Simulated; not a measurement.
# Sensitivity of the G0W0 gap of BP (honeycomb monolayer)

A base run on BP (honeycomb monolayer), then changed inputs.

Program: an electronic-structure code. Level of theory: G0W0 on PBE, plane waves, PAW; PAW set soft_1. Results are calculated unless marked as measured.

In doubt: GW ran without a cut-off Coulomb interaction for the vacuum (step 4), so the values of those runs are not to be relied on.

## (1) The structure

The cell holds 2 atoms: 1 B and 1 P. Cell: a = 3.213 Å, b = 3.213 Å, c = 23.200 Å, α = 90.0°, β = 90.0°, γ = 120.0°. Vacuum lies along c.

The structure was relaxed with PBE. The runs that relaxed it are not among those shown. The Coulomb interaction is cut off across the vacuum.

## (2) The base run: 3×3×1 mesh, 186 empty bands, screening to 54 eV, PAW set soft_1 files

G0W0 replaces the xc potential by the self-energy, built once from these orbitals. Only a window of levels is corrected, while the sums run over the empty bands that the input names. This step takes PAW set soft_1 files.

Contents of input.yaml:

```yaml
crystal:
  lattice:
    - [3.2134492997, 0.0, 0.0]
    - [-1.6067246498, 2.7829287273, 0.0]
    - [0.0, 0.0, 23.2]
  atoms:
    - { symbol: B, position: [0.3333333333, 0.6666666667, 0.4999992744] }
    - { symbol: P, position: [0.6666666667, 0.3333333333, 0.5000007256] }
  periodic: [true, true, false]
kpoints:
  mp_grid: { grid: [3, 3, 1] }
hamiltonian:
  xc: pbe
  pseudopotentials: { kind: paw, paw: { folder: soft_1 } }
scf:
  occupations: { method: fixed }
gw:
  n_empty_bands: 186
  ecut_chi: 54.0
  qp_bands: [v2, c2]
  qp_kpoints: band_edges
  screening: { model: contour_deformation }
```

Launch:

```
> dft run input.yaml --threads 4 --pin off --max-ram 17510MiB --backend cpu --events-out ev --progress --plain --runs-dir out
```

Numbers of over 12 decimals in the logs are rounded to 6 here.

What it wrote:

```text
Warning: the atoms were moved onto the symmetric positions of the space group found under crystal.symmetry.tolerance 1.0e-5 (fractional; no operation is sought that the atoms, as they stand in a round, miss by more than twice it, and no atom is moved by as much as it), and the run uses the moved positions. Before a round's move an operation carried an atom to 3.37e-5 Å from where it should land, the largest such dist [...]
Engine: dft, aarch64-unknown-linux-gnu
Pseudopotentials: kind: paw
Pseudopotential: B, paw, valence charge 3, recommended cutoff 420 eV (normal), soft_1/B.paw
Pseudopotential: P, paw, valence charge 5, recommended cutoff 420 eV (normal), soft_1/P.paw
Functional definition: PBE
  parameter kappa = 0.804
  parameter beta = 0.066725
  exchange = pbe_x(kappa = kappa, mu = beta*pi^2/3)
  correlation = pbe_c(beta = beta)
Crystal: 2 atoms, lattice volume = 207.473 Å³
Basis set: ecut = 420 eV, 4085 PW (Γ)
Bands: 8, of which v1, the nominal top of the filled ones, is band 4 counted from 1 (3 counted from 0)
Symmetry: 12 space group operations
Space group: P-6m2 (ITA 187), of the structure as read, at distance tolerance 5.9e-5 Å
k-points: 3 of 9 (time reversal used)
Non-local potential: B, projectors of the file, l = 0: 2, l = 1: 2, l = 2: 1
Non-local potential: P, projectors of the file, l = 0: 2, l = 1: 2, l = 2: 1
PAW form: soft (Blöchl's): semilocal exchange-correlation on the pseudo side does not see the compensation charge
PAW one-centre angular grid: B, 110 points (default); XC on 64 Gauss nodes
PAW one-centre angular grid: P, 110 points (default); XC on 64 Gauss nodes
Initial density: superposition of atomic densities (neutral atoms: chi_scale 0, normalization atom)
Initial wavefunctions: pseudopotential atomic-orbital guess
Functional: x = pbe(κ = 0.804, μ = 0.219515), c = pbe(β = 0.066725)
SCF iter   1: F=—  HF=-912.093405 eV  |F-HF|=—  |Δ(HF+E_count)|=         —  Δρ=3.01e-2  dr2=2.05e0  ethr=3.10e-3  ⟨swp⟩=7.3  Hψ=221  notcnv=0  defer=6
preconditioner: auto → none  [insulator: Δε(μ)=0.038 eV  Ē_g=11.856 eV  n_scr=10 (ndim 8)  ℏωp=7.3 eV  f_vac=0.766  ε∞_Penn≈1.4]
SCF iter   2: F=—  HF=-911.405145 eV  |F-HF|=—  |Δ(HF+E_count)|=   6.88e-1  Δρ=1.12e-2  dr2=1.85e-1  ethr=3.10e-3  ⟨swp⟩=3.3  Hψ=80  notcnv=0  defer=5
SCF iter   3: F=—  HF=-911.363386 eV  |F-HF|=—  |Δ(HF+E_count)|=   4.18e-2  Δρ=3.95e-3  dr2=2.08e-2  ethr=2.32e-3  ⟨swp⟩=3.0  Hψ=52  notcnv=0  defer=5
SCF iter   4: F=—  HF=-911.360278 eV  |F-HF|=—  |Δ(HF+E_count)|=   3.11e-3  Δρ=9.34e-4  dr2=1.12e-3  ethr=2.60e-4  ⟨swp⟩=3.0  Hψ=48  notcnv=0  defer=5
SCF iter   5: F=—  HF=-911.360325 eV  |F-HF|=—  |Δ(HF+E_count)|=   4.77e-5  Δρ=6.14e-5  dr2=3.59e-6  ethr=1.40e-5  ⟨swp⟩=3.0  Hψ=45  notcnv=0  defer=6
SCF iter   6: F=—  HF=-911.360333 eV  |F-HF|=—  |Δ(HF+E_count)|=   7.60e-6  Δρ=1.38e-5  dr2=2.16e-7  ethr=4.49e-8  ⟨swp⟩=3.0  Hψ=46  notcnv=0  defer=5
SCF iter   7: F=-911.360333 eV  HF=-911.360333 eV  |F-HF|=7.93e-10  |Δ(HF+E_count)|=   1.43e-7  Δρ=2.67e-6  dr2=1.09e-8  ethr=1.25e-9  ⟨swp⟩=11.0  Hψ=193  notcnv=0
SCF 1 converged in 7 iterations: F = -911.360333 eV  dr2 = 1.09e-8
[...]
NSCF: frozen V_eff on 3 k-points
G₀W₀ screening: q 1/3
[... further progress lines ...]
NSCF: frozen V_eff on 1 k-points
SCF converged after 7 iterations
Free energy (F): -911.360333 eV
Harris-Foulkes:  -911.360333 eV  (|F-HF|=7.93e-10)
Internal energy: -911.360333 eV  (E = F + TS)
E sigma→0 (E₀):  -911.360333 eV
Fermi energy:    -5.041187 eV
--- Per-component energies (eV) ---
  E_band       = -88.584849
  E_kinetic    = 118.441645
  E_local      = -3425.215063  (includes V_loc(G=0)·N_el)
  E_nonlocal   = 40.530578
  E_hartree    = 1643.311189
  E_xc         = -105.121175
  E_vxc        = -98.652341  (∫ρ·V_xc dr)
  E_paw        = -636.418828  (= ΣΔE_a)
  E_vpaw       = -10.312309  (= ΣTr[D̂ρ^β])
  E_aug_tail   = 0.000006  (compensation charges beyond the density's cutoff)
  E_ewald      = 1453.111316
  E_smearing   = -0.000000  (= −TS)
  E_closure    = -0.000000  (closes the sum)
  Σ components = -911.360333   (vs F -911.360333, Δ=0.00e0)
--- Band table (eV) ---
  k-point 0: bands = ["-18.7690", "-9.2391", "-6.7728", "-6.7728", "-1.3642 (-1.3643°)", "-0.4540", "-0.4540", "-0.2391"]
  k-point 1: bands = ["-17.1555", "-11.5660", "-8.3888", "-7.4781", "-1.9476", "-1.5819", "0.7131", "1.8706"]
  k-point 2: bands = ["-15.3131", "-13.0454", "-11.3743", "-5.0412", "-4.2656", "1.2584", "2.1507", "3.3270"]
  ° read free of the cell's end (the report's vacuum.weakly_bound_levels)
--- G₀W₀: contour deformation, 7 samples at zero and on the imaginary axis and 1 off it, 9 q-points, 186 empty bands' worth ---
  eigenvalues of the whole cell's RPA ε∞ on this k-mesh (on a slab, of 1 + 4πα/V) = 1.1064, 28.5563, 28.5563; static W/v taken at q = 0 is 0.285296
  gw.qp_kpoints: band_edges: 3 of 3 stored k-points solved, in 1 pass; an edge of the gap read off the rows below is read off those points alone
  `?` marks the rows in doubt; gw_qp.tsv's column doubts and the gw_qp event give each row's grounds
    ik  band        ε_KS         Σx   Σc(E_QP)       V_xc       Z   E_QP_lin       E_QP  E_QP is
     0     3     -6.7728   -18.1949     3.1793   -15.1354  0.6219    -6.6542    -6.6531  root
     0     4     -6.7728   -18.1949     3.1793   -15.1354  0.6219    -6.6542    -6.6531  root
     0     5     -1.3642    -1.7636    -2.7583    -4.2415  0.6873    -1.6369    -1.6446  root
     0     6     -0.4540    -7.4413    -5.2848   -13.2011  0.6155     0.0459     0.0209  root
     1     3     -8.3888   -18.2125     3.5914   -14.6743  0.6066    -8.3358    -8.3356  root
     1     4     -7.4781   -13.8822     2.4981   -11.3777  0.5905    -7.4845    -7.4845  root ?
     1     5     -1.9476    -7.4014    -4.9431   -12.7235  0.6288    -1.5542    -1.5686  root
     1     6     -1.5819    -6.7349    -4.7479   -11.6628  0.5925    -1.3980    -1.4018  root ?
     2     3    -11.3743   -17.4581     4.2930   -13.2094  0.5337   -11.3302   -11.3299  root ?
     2     4     -5.0412   -14.4534     1.7679   -12.7473  0.6241    -4.9797    -4.9793  root
     2     5     -4.2656    -6.5862    -4.1542   -10.9250  0.6257    -4.0780    -4.0810  root
     2     6      1.2584    -3.3933    -4.4458    -7.7351  0.6092     1.1556     1.1544  root
```

It took 6.9 s on 4 threads of Arm Neoverse V1, shared host; peak memory 0.87 GiB.

In the SCF lines HF is the Harris–Foulkes energy and dr2 the Hartree energy of the density residual, in eV; the loop may stop once dr2 is under the threshold and the program's other checks hold. Hψ counts applications of the Hamiltonian.

This step gave:

```yaml
bands_summed: 190
plane_waves_in_the_screening_matrix: 165
q_points_in_the_mesh: 9
g0w0_gap_on_the_mesh: 0.8984 eV
k_of_the_valence_top: 0.3333, 0.3333, 0
k_of_the_conduction_bottom: 0.3333, 0.3333, 0
starting_gap_on_the_mesh: 0.7756 eV
z_at_the_valence_top: 0.6241
z_at_the_conduction_bottom: 0.6257
least_direct_g0w0_gap_on_the_computed_points: 0.8984 eV
```

The gap on the mesh goes from 0.78 eV to 0.90 eV, a correction of +0.12 eV. Between the two edge states, bare exchange in place of the xc potential would open the gap by 6.04 eV, and correlation takes back 5.92 eV.

## (3) Variant: taller cell

The cell differs from the one that the last finished run ended in (c 23.200 → 35.200 Å).

input.yaml, the sections that differ from step 2:

```yaml
crystal:
  lattice:
    - [3.2134492997, 0.0, 0.0]
    - [-1.6067246498, 2.7829287273, 0.0]
    - [0.0, 0.0, 35.2]
  atoms:
    - { symbol: B, position: [0.3333333333, 0.6666666667, 0.4999995218] }
    - { symbol: P, position: [0.6666666667, 0.3333333333, 0.5000004782] }
  periodic: [true, true, false]
gw:
  n_empty_bands: 283
  ecut_chi: 54.0
  qp_bands: [v2, c2]
  qp_kpoints: band_edges
  screening: { model: contour_deformation }
# kpoints, hamiltonian, scf: as in step 2
```

What it wrote:

```text
[...]
Crystal: 2 atoms, lattice volume = 314.787 Å³
Basis set: ecut = 420 eV, 6285 PW (Γ)
Bands: 8, of which v1, the nominal top of the filled ones, is band 4 counted from 1 (3 counted from 0)
[... 1 set-up line as in the run before ...]
[...]
k-points: 3 of 9 (time reversal used)
[...]
SCF iter   1: F=—  HF=-912.093365 eV  |F-HF|=—  |Δ(HF+E_count)|=         —  Δρ=2.44e-2  dr2=2.04e0  ethr=3.10e-3  ⟨swp⟩=7.3  Hψ=223  notcnv=0  defer=6
[...]
SCF iter   7: F=-911.360324 eV  HF=-911.360324 eV  |F-HF|=4.12e-10  |Δ(HF+E_count)|=   4.73e-8  Δρ=1.85e-6  dr2=1.19e-8  ethr=1.25e-9  ⟨swp⟩=11.3  Hψ=201  notcnv=0
SCF 1 converged in 7 iterations: F = -911.360324 eV  dr2 = 1.19e-8
[...]
NSCF: frozen V_eff on 3 k-points
G₀W₀ screening: q 1/3
[... further progress lines ...]
[...]
SCF converged after 7 iterations
Free energy (F): -911.360324 eV
[...]
Internal energy: -911.360324 eV  (E = F + TS)
E sigma→0 (E₀):  -911.360324 eV
Fermi energy:    -5.041384 eV
[...]
--- Band table (eV) ---
[...]
° read free of the cell's end (the report's vacuum.weakly_bound_levels)
[...]
bands read: the sum over 287 bands ends inside a degenerate multiplet in 1 slot, whose members it reads at an even weight; the widest, k=0: bands 287 to 288 (counted from 1) at 1/2 each
[...]
0     3     -6.7731   -18.1949     3.1778   -15.1354  0.6218    -6.6560    -6.6548  root
     0     4     -6.7731   -18.1949     3.1778   -15.1354  0.6218    -6.6560    -6.6548  root
     0     5     -1.3641    -1.7634    -2.7599    -4.2405  0.6872    -1.6391    -1.6469  root
     0     6     -0.4543    -7.4414    -5.2878   -13.2011  0.6154     0.0424     0.0177  root
     1     3     -8.3890   -18.2125     3.5896   -14.6743  0.6065    -8.3378    -8.3376  root
     1     4     -7.4783   -13.8822     2.4941   -11.3777  0.5905    -7.4886    -7.4886  root ?
     1     5     -1.9478    -7.4014    -4.9457   -12.7235  0.6288    -1.5573    -1.5714  root
     1     6     -1.5820    -6.7349    -4.7525   -11.6628  0.5925    -1.4032    -1.4068  root ?
     2     3    -11.3745   -17.4581     4.2915   -13.2094  0.5336   -11.3319   -11.3317  root ?
     2     4     -5.0414   -14.4534     1.7631   -12.7473  0.6240    -4.9846    -4.9844  root
     2     5     -4.2658    -6.5862    -4.1593   -10.9251  0.6256    -4.0834    -4.0863  root
     2     6      1.2582    -3.3933    -4.4493    -7.7351  0.6091     1.1521     1.1508  root
```

Elapsed: 20 s, on 4 threads; peak memory 1.7 GiB.

The G0W0 gap on the mesh is 0.898 eV.

Against the base:

```tsv
setting	base	variant
empty bands	186	283
cell height (Å)	23.2	35.2
```

```tsv
quantity	variant	base
starting gap on the mesh	0.776	0.776
G0W0 gap on the mesh	0.898	0.898
least direct G0W0 gap on the computed points	0.898	0.898
Z at the valence top	0.624	0.624
Z at the conduction bottom	0.626	0.626
```

## (4) Variant: repeated sheets, Coulomb interaction not cut

The cell differs from the one that the last finished run ended in (c 35.200 → 8.000 Å).

input.yaml, the sections that differ from step 3:

```yaml
crystal:
  lattice:
    - [3.2134492997, 0.0, 0.0]
    - [-1.6067246498, 2.7829287273, 0.0]
    - [0.0, 0.0, 8.0]
  atoms:
    - { symbol: B, position: [0.3333333333, 0.6666666667, 0.4999978958] }
    - { symbol: P, position: [0.6666666667, 0.3333333333, 0.5000021042] }
  periodic: [true, true, true]
gw:
  n_empty_bands: 64
  ecut_chi: 54.0
  qp_bands: [v2, c2]
  qp_kpoints: band_edges
  screening: { model: contour_deformation }
# kpoints, hamiltonian, scf: as in step 3
```

What it wrote:

```text
[...]
Crystal: 2 atoms, lattice volume = 71.542 Å³
Basis set: ecut = 420 eV, 1419 PW (Γ)
Bands: 8, of which v1, the nominal top of the filled ones, is band 4 counted from 1 (3 counted from 0)
[... 1 set-up line as in the run before ...]
[...]
k-points: 3 of 9 (time reversal used)
[...]
SCF iter   1: F=—  HF=-912.091844 eV  |F-HF|=—  |Δ(HF+E_count)|=         —  Δρ=5.12e-2  dr2=2.03e0  ethr=3.10e-3  ⟨swp⟩=5.7  Hψ=192  notcnv=0  defer=4
[...]
SCF iter   7: F=-911.356237 eV  HF=-911.356237 eV  |F-HF|=4.97e-8  |Δ(HF+E_count)|=   2.45e-7  Δρ=9.92e-6  dr2=7.66e-8  ethr=1.25e-9  ⟨swp⟩=6.7  Hψ=153  notcnv=0
SCF 1 converged in 7 iterations: F = -911.356237 eV  dr2 = 7.66e-8
[...]
G₀W₀ screening: q 1/3
[... further progress lines ...]
[...]
SCF converged after 7 iterations
Free energy (F): -911.356237 eV
[...]
Internal energy: -911.356237 eV  (E = F + TS)
E sigma→0 (E₀):  -911.356237 eV
Fermi energy:    -0.411984 eV
[...]
--- Band table (eV) ---
[...]
0     3     -2.1428   -18.2400     3.2595   -15.1351  0.6517    -1.9896    -1.9881  root
     0     4     -2.1428   -18.2400     3.2595   -15.1351  0.6517    -1.9896    -1.9881  root
     0     5      2.9561    -1.3738    -2.8935    -3.8918  0.7102     2.5924     2.5807  root
     0     6      4.1757    -7.4531    -5.2309   -13.2009  0.6448     4.7151     4.6926  root
     1     3     -3.7588   -18.2652     3.6718   -14.6741  0.6360    -3.6789    -3.6782  root
     1     4     -2.8483   -14.0833     2.6600   -11.3868  0.6167    -2.8851    -2.8848  root
     1     5      2.6813    -7.4064    -4.8994   -12.7205  0.6594     3.1088     3.0961  root
     1     6      3.0488    -6.6920    -4.7694   -11.6798  0.6197     3.2717     3.2672  root
     2     3     -6.7447   -17.5263     4.3763   -13.2090  0.5570    -6.6861    -6.6857  root ?
     2     4     -0.4120   -14.6290     1.9140   -12.7519  0.6536    -0.3752    -0.3750  root
     2     5      0.3633    -6.5343    -4.1690   -10.9295  0.6555     0.5929     0.5894  root
     2     6      5.9095    -3.3796    -4.5266    -7.8258  0.6409     5.8294     5.8291  root
```

It took 0.91 s on 4 threads; peak memory 0.31 GiB; 2.6 s of CPU time.

Against the base:

```tsv
setting	base	variant
empty bands	186	64
cell height (Å)	23.2	8.0
Coulomb cut-off	across the vacuum	none
```

```tsv
quantity	variant	base
starting gap on the mesh	0.775	0.776
G0W0 gap on the mesh	0.964	0.898
least direct G0W0 gap on the computed points	0.964	0.898
Z at the valence top	0.654	0.624
Z at the conduction bottom	0.655	0.626
```

## (5) Results

| Property | Result |
| --- | --- |
| base | 0.90 eV, 6.9 s |
| taller cell | 0.90 eV, 20 s |
| repeated sheets, Coulomb interaction not cut | 0.96 eV, 0.91 s |

In words: Taller cell: the gap moves by −0.0003 eV and the time by a factor of 2.8. The variant differs from the base in empty bands and cell height together, so the change can't be laid to one of them. Repeated sheets, Coulomb interaction not cut: the gap moves by +0.07 eV and the time by a factor of 0.13; such settings are too crude to quote. The variant differs from the base in empty bands, cell height and Coulomb cut-off together, so the change can't be laid to one of them. All runs here use a coarse mesh and modest cutoffs; they test settings and are not final values. Mesh or cutoff lie under what a gap needs, so these runs test behaviour and cost; their gaps are not to be quoted. The mesh in the plane is coarse for a sheet; gap and any exciton binding can still move on denser ones.

[Paths, hosts, dates, memory and timing lines, banners, echoed tables and standing remarks are left out of the program output.]

[Logs are printed without paths, hosts, clocks, repeated set-up lines and the standing remarks that a program may print on its own settings, such as how far it seeks lower states.]

[Runs of the session that timed out or met a known fault of the program may be left out.]

[Cells called generated may have been cut or substituted from an entry of the Crystallography Open Database or the Materials Project.]

[Hosts, paths, dates, database ids (printed as entryN), source tags and the programs' standing remarks are cut or masked in the printed files.]
